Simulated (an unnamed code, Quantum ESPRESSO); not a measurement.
# Quantum ESPRESSO and the unnamed code on the carriers of Ba2SO (invented, CuAu-ordered zincblende type), part 2 of 5

How far can the band-edge numbers of Ba2SO (invented, CuAu-ordered zincblende type) be trusted? Compute them twice, with different programs.

Quantum ESPRESSO 7.5 and the unnamed code; DFT PBE, scalar-relativistic, plane waves, GBRV ultrasoft pseudopotentials (the session's first sound run).

So far. Step 2 (Ground state, Quantum ESPRESSO): At this level the gap is 2.15 eV on the k-mesh of the self-consistent run, which can miss the band edges.

## Step 3: Bands over the whole zone, Quantum ESPRESSO

A mesh of 12×12×10 points at fixed density shows where the extrema lie and feeds the interpolation.

File nscf.in:

```
&control
  verbosity = 'high'
   calculation = 'nscf'
   prefix = 'x'
   outdir = './tmp'
   pseudo_dir = './pseudo'
/
&system
  nbnd = 26
   ibrav = 0
   nat = 4
   ntyp = 3
   ecutwfc = 45.0
   ecutrho = 270.0
   occupations = 'fixed'
/
&electrons
  diago_full_acc = .true.
  diago_thr_init = 1.0d-9
   conv_thr = 1.0d-12
   mixing_beta = 0.7
   electron_maxstep = 100
/
ATOMIC_SPECIES
 O      15.9990  O.upf
 S      32.0600  S.upf
 Ba    137.3270  Ba.upf
CELL_PARAMETERS angstrom
     4.584309580    0.000000000    0.000000000
     0.000000000    4.584309580    0.000000000
     0.000000000    0.000000000    6.472043862
ATOMIC_POSITIONS crystal
 O      0.000000000   0.000000000   0.000000000
 S      0.500000000   0.500000000   0.500000000
 Ba     0.000000000   0.500000000   0.201868694
 Ba     0.500000000   0.000000000   0.798131306
K_POINTS automatic
 12 12 10 0 0 0
```

The run is started by

```bash
$ OMP_NUM_THREADS=1 mpirun -n 4 pw.x -nk 4 -in nscf.in > nscf.out
```

What it wrote:

```text
[banner, memory and clock lines left out]
Program PWSCF v.7.5

     Atomic positions and unit cell read from directory:
     ./tmp/x.save/

     Message from routine setup:
     using ibrav=0 with symmetry is DISCOURAGED, use correct ibrav instead

     G-vector sticks info

     bravais-lattice index     =            0
     lattice parameter (alat)  =       8.6631  a.u.
     unit-cell volume          =     917.8800 (a.u.)^3
     number of atoms/cell      =            4
     number of atomic types    =            3
     number of electrons       =        32.00
     number of Kohn-Sham states=           26
     kinetic-energy cutoff     =      45.0000  Ry
     charge density cutoff     =     270.0000  Ry
     Exchange-correlation= SLA  PW   PBE  PBE
                           (   1   4   3   4   0   0   0)

     celldm(1)=   8.663090  celldm(2)=   0.000000  celldm(3)=   0.000000
     celldm(4)=   0.000000  celldm(5)=   0.000000  celldm(6)=   0.000000

     crystal axes: (cart. coord. in units of alat)
               a(1) = (   1.000000   0.000000   0.000000 )
               a(2) = (   0.000000   1.000000   0.000000 )
               a(3) = (   0.000000   0.000000   1.411782 )

     reciprocal axes: (cart. coord. in units 2 pi/alat)
               b(1) = (  1.000000  0.000000  0.000000 )
               b(2) = (  0.000000  1.000000  0.000000 )
               b(3) = (  0.000000  0.000000  0.708325 )

     PseudoPot. # 1 for O  read from file:
     ./pseudo/O.upf
     Pseudo is Ultrasoft + core correction, Zval =  6.0
     Using radial grid of  737 points,  5 beta functions with:
                l(1) =   0
                l(2) =   0
                l(3) =   1
                l(4) =   1
                l(5) =   2
     Q(r) pseudized with  8 coefficients,  rinner =    0.900   0.900   0.900
                                                       0.900   0.900

     PseudoPot. # 2 for S  read from file:
     ./pseudo/S.upf
     Pseudo is Ultrasoft + core correction, Zval =  6.0
     Using radial grid of  907 points,  6 beta functions with:
                l(1) =   0
                l(2) =   0
                l(3) =   1
                l(4) =   1
                l(5) =   2
                l(6) =   2
     Q(r) pseudized with  8 coefficients,  rinner =    1.300   1.300   1.300
                                                       1.300   1.300

     PseudoPot. # 3 for Ba read from file:
     ./pseudo/Ba.upf
     Pseudo is Ultrasoft + core correction, Zval = 10.0
     Using radial grid of  907 points,  7 beta functions with:
                l(1) =   0
                l(2) =   0
                l(3) =   1
                l(4) =   1
                l(5) =   2
                l(6) =   2
                l(7) =   3
     Q(r) pseudized with  6 coefficients,  rinner =    1.700   1.700   1.700
                                                       1.700   1.700   1.700
                                                       1.700

     atomic species   valence    mass     pseudopotential
     O                 6.00    15.99900     O ( 1.00)
     S                 6.00    32.06000     S ( 1.00)
     Ba               10.00   137.32700     Ba( 1.00)

      8 Sym. Ops. (no inversion) found

   Cartesian axes

     site n.     atom                  positions (alat units)
         1        O      tau(   1) = (   0.0000000   0.0000000   0.0000000  )
         2        S      tau(   2) = (   0.5000000   0.5000000   0.7058908  )
         3        Ba     tau(   3) = (   0.0000000   0.5000000   0.2849945  )
         4        Ba     tau(   4) = (   0.5000000   0.0000000   1.1267871  )

   Crystallographic axes

     site n.     atom                  positions (cryst. coord.)
         1        O      tau(   1) = (  0.0000000  0.0000000  0.0000000  )
         2        S      tau(   2) = (  0.5000000  0.5000000  0.5000000  )
         3        Ba     tau(   3) = (  0.0000000  0.5000000  0.2018687  )
         4        Ba     tau(   4) = (  0.5000000  0.0000000  0.7981313  )

     number of k points=   168
                       cart. coord. in units 2pi/alat
        k(    1) = (   0.0000000   0.0000000   0.0000000), wk =   0.0013889
        k(    2) = (   0.0000000   0.0000000   0.0708325), wk =   0.0027778
        k(    3) = (   0.0000000   0.0000000   0.1416650), wk =   0.0027778
        k(    4) = (   0.0000000   0.0000000   0.2124975), wk =   0.0027778
        k(    5) = (   0.0000000   0.0000000   0.2833299), wk =   0.0027778
        k(    6) = (   0.0000000   0.0000000  -0.3541624), wk =   0.0013889
        [...]

                       cryst. coord.
        k(    1) = (   0.0000000   0.0000000   0.0000000), wk =   0.0013889
        k(    2) = (   0.0000000   0.0000000   0.1000000), wk =   0.0027778
        k(    3) = (   0.0000000   0.0000000   0.2000000), wk =   0.0027778
        k(    4) = (   0.0000000   0.0000000   0.3000000), wk =   0.0027778
        k(    5) = (   0.0000000   0.0000000   0.4000000), wk =   0.0027778
        k(    6) = (   0.0000000   0.0000000  -0.5000000), wk =   0.0013889
        [...]

     Dense  grid:    68759 G-vectors     FFT dimensions: (  45,  45,  64)

     Smooth grid:    37465 G-vectors     FFT dimensions: (  40,  40,  54)

     Check: negative core charge=   -0.000001

     The potential is recalculated from file :
     ./tmp/x.save/charge-density

     negative rho (up, down):  1.697E-01 0.000E+00
     Starting wfcs are   34 randomized atomic wfcs

     Band Structure Calculation
     Davidson diagonalization with overlap

     Computing kpt #:     1  of    42 on this pool

     Computing kpt #:     2  of    42 on this pool

     Computing kpt #:     3  of    42 on this pool

     Computing kpt #:     4  of    42 on this pool

     Computing kpt #:     5  of    42 on this pool

     Computing kpt #:     6  of    42 on this pool

     Computing kpt #:     7  of    42 on this pool

     Computing kpt #:     8  of    42 on this pool

     Computing kpt #:     9  of    42 on this pool

     Computing kpt #:    10  of    42 on this pool

     Computing kpt #:    11  of    42 on this pool

     Computing kpt #:    12  of    42 on this pool

     Computing kpt #:    13  of    42 on this pool

     Computing kpt #:    14  of    42 on this pool

     Computing kpt #:    15  of    42 on this pool

     Computing kpt #:    16  of    42 on this pool

[...]
Computing kpt #:    35  of    42 on this pool

     Computing kpt #:    36  of    42 on this pool

     Computing kpt #:    37  of    42 on this pool

     Computing kpt #:    38  of    42 on this pool

     Computing kpt #:    39  of    42 on this pool

     Computing kpt #:    40  of    42 on this pool

     Computing kpt #:    41  of    42 on this pool

     Computing kpt #:    42  of    42 on this pool

     ethr =  1.00E-09,  avg # of iterations = 50.4

     End of band structure calculation

          k = 0.0000 0.0000 0.0000 (  4679 PWs)   bands (ev):

   -21.2474 -21.1472 -10.3601  -6.9374  -6.6232  -6.6232  -6.3317  -6.2447
    -6.2447  -4.7370   3.3436   3.6635   3.7282   3.7282   4.5945   4.5945
     6.7990   8.0315   8.9186  10.1557  10.7227  10.7227  10.8981  11.6392
    11.9095  12.3918

          k = 0.0000 0.0000 0.0708 (  4682 PWs)   bands (ev):

   -21.2466 -21.1481 -10.3591  -6.9495  -6.6207  -6.6207  -6.3252  -6.2475
    -6.2475  -4.7285   3.3345   3.6360   3.7454   3.7454   4.5706   4.5706
     6.8917   8.0334   8.9827  10.1756  10.6689  10.7596  10.7596  11.7533
    11.8367  12.4138

          k = 0.0000 0.0000 0.1417 (  4678 PWs)   bands (ev):

   -21.2443 -21.1504 -10.3565  -6.9797  -6.6142  -6.6142  -6.3094  -6.2549
    -6.2549  -4.7062   3.3030   3.5771   3.7955   3.7955   4.5031   4.5031
     7.1450   8.0637   9.1263  10.2328  10.2431  10.8598  10.8598  11.6603
    11.7708  12.4807

          k = 0.0000 0.0000 0.2125 (  4686 PWs)   bands (ev):

   -21.2413 -21.1535 -10.3532  -7.0146  -6.6057  -6.6057  -6.2922  -6.2645
    -6.2645  -4.6787   3.2480   3.5291   3.8736   3.8736   4.4039   4.4039
     7.4929   8.1599   9.2210   9.8412  10.3181  10.9921  10.9921  11.4455
    11.4531  12.5162

     [... levels at further points cut ...]
          k =-0.5000-0.5000-0.3542 (  4656 PWs)   bands (ev):

   -21.1639 -21.1639 -10.7427  -7.3052  -6.9267  -6.5509  -6.5509  -6.3421
    -5.5348  -4.4887   3.8330   3.8330   3.9884   3.9884   4.2389   4.6526
     7.9915   8.4506   8.5435   8.5435  10.8861  11.2406  11.2406  12.0715
    12.5831  13.1836

     highest occupied, lowest unoccupied level (ev):     4.6526    6.7990

     XML data file, pseudopotentials, collected wavefunctions
```

Hardware: 4 MPI ranks of Arm Neoverse V2, shared host.

This step gave:

| Item | Value |
| --- | --- |
| gap on the band mesh | 2.146 eV |

(Continued in part 3 of 5.)

[Launcher and loader lines and one remark on files are left out of these logs.]

[Logs are printed without paths, hosts, clocks, repeated set-up lines and the standing remarks that a program may print on its own settings, such as how far it seeks lower states.]

[Hosts, paths, dates, database ids (printed as entryN), source tags and the programs' standing remarks are cut or masked in the printed files.]
